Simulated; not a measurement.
# Calculated records

```cif
data_ta5co
_symmetry_space_group_name_H-M 'P 1'
_symmetry_Int_Tables_number 1
_cell_length_a 4.6810
_cell_length_b 4.6810
_cell_length_c 25.0180
_cell_angle_alpha 90.000
_cell_angle_beta 90.000
_cell_angle_gamma 90.000
_cell_volume 548.20
loop_
_atom_site_label
_atom_site_type_symbol
_atom_site_fract_x
_atom_site_fract_y
_atom_site_fract_z
_atom_site_occupancy
Ta1 Ta 0.00000 0.50000 0.33976 1
Ta2 Ta 0.50000 0.00000 0.33976 1
Ta3 Ta 0.00000 0.00000 0.40591 1
Ta4 Ta 0.50000 0.50000 0.40591 1
Ta5 Ta 0.00000 0.50000 0.47097 1
Ta6 Ta 0.50000 0.00000 0.47097 1
Ta7 Ta 0.00000 0.00000 0.53748 1
Ta8 Ta 0.50000 0.50000 0.53748 1
Ta9 Ta 0.00000 0.50000 0.60582 1
Ta10 Ta 0.50000 0.00000 0.60582 1
Co11 Co 0.00000 0.00000 0.64834 1
Co12 Co 0.50000 0.50000 0.64834 1
_calc_subject 'Simulated STM of Co monolayer on Ta(100), started ferromagnetic'
_calc_method 'plane-wave DFT, PBE, built-in PAW; Tersoff-Hamann images (and 1 further level or step)'
_calc_program 'unnamed code'
_calc_settings_of_one_run 'cutoff 420 eV, 14×14×1 k-mesh, Fermi-Dirac occupations, smearing width 0.05 eV, collinear spin, surface Co monolayer on Ta(100), started ferromagnetic, biases (-0.1, -0.5, -1, 0.1, 0.5, 1) V, heights (3.5) Å, starting moments 0 0 0 0 0 0 0 0 0 0 3 3 μB'
_calc_cost '4 runs, 36 min in all on 4 threads of Arm Neoverse N1, shared host (the runs of this entry)'
_calc_notes 'The program’s warnings: seeded moment not kept and xc potential rough in thin density. Windows of 0.1 eV or less hold few states of the mesh, so their images are sensitive to sampling. The in-plane cell was held at the value typed in, not relaxed. Spin-orbit coupling is left out, which matters for the bands of elements this heavy.'
_calc_work_function '4.32 eV'
_calc_filled_states_sample_bias_minus_0p1_v_setpoint_the_mean_density_at_3p5_a 'corrugation 0.013 Å, highest over Co'
_calc_filled_states_sample_bias_minus_0p5_v_setpoint_the_mean_density_at_3p5_a 'corrugation 0.079 Å, highest over Co'
_calc_filled_states_sample_bias_minus_1_v_setpoint_the_mean_density_at_3p5_a 'corrugation 0.071 Å, highest over Co'
_calc_empty_states_sample_bias_plus_0p1_v_setpoint_the_mean_density_at_3p5_a 'corrugation 0.11 Å, highest over Co'
_calc_empty_states_sample_bias_plus_0p5_v_setpoint_the_mean_density_at_3p5_a 'corrugation 0.11 Å, highest over Co'
_calc_empty_states_sample_bias_plus_1_v_setpoint_the_mean_density_at_3p5_a 'corrugation 0.18 Å, highest over Co'
```

[Logs are printed without paths, hosts, clocks, repeated set-up lines and the standing remarks that a program may print on its own settings, such as how far it seeks lower states.]

[Hosts, paths, dates, database ids (printed as entryN), source tags and the programs' standing remarks are cut or masked in the printed files.]
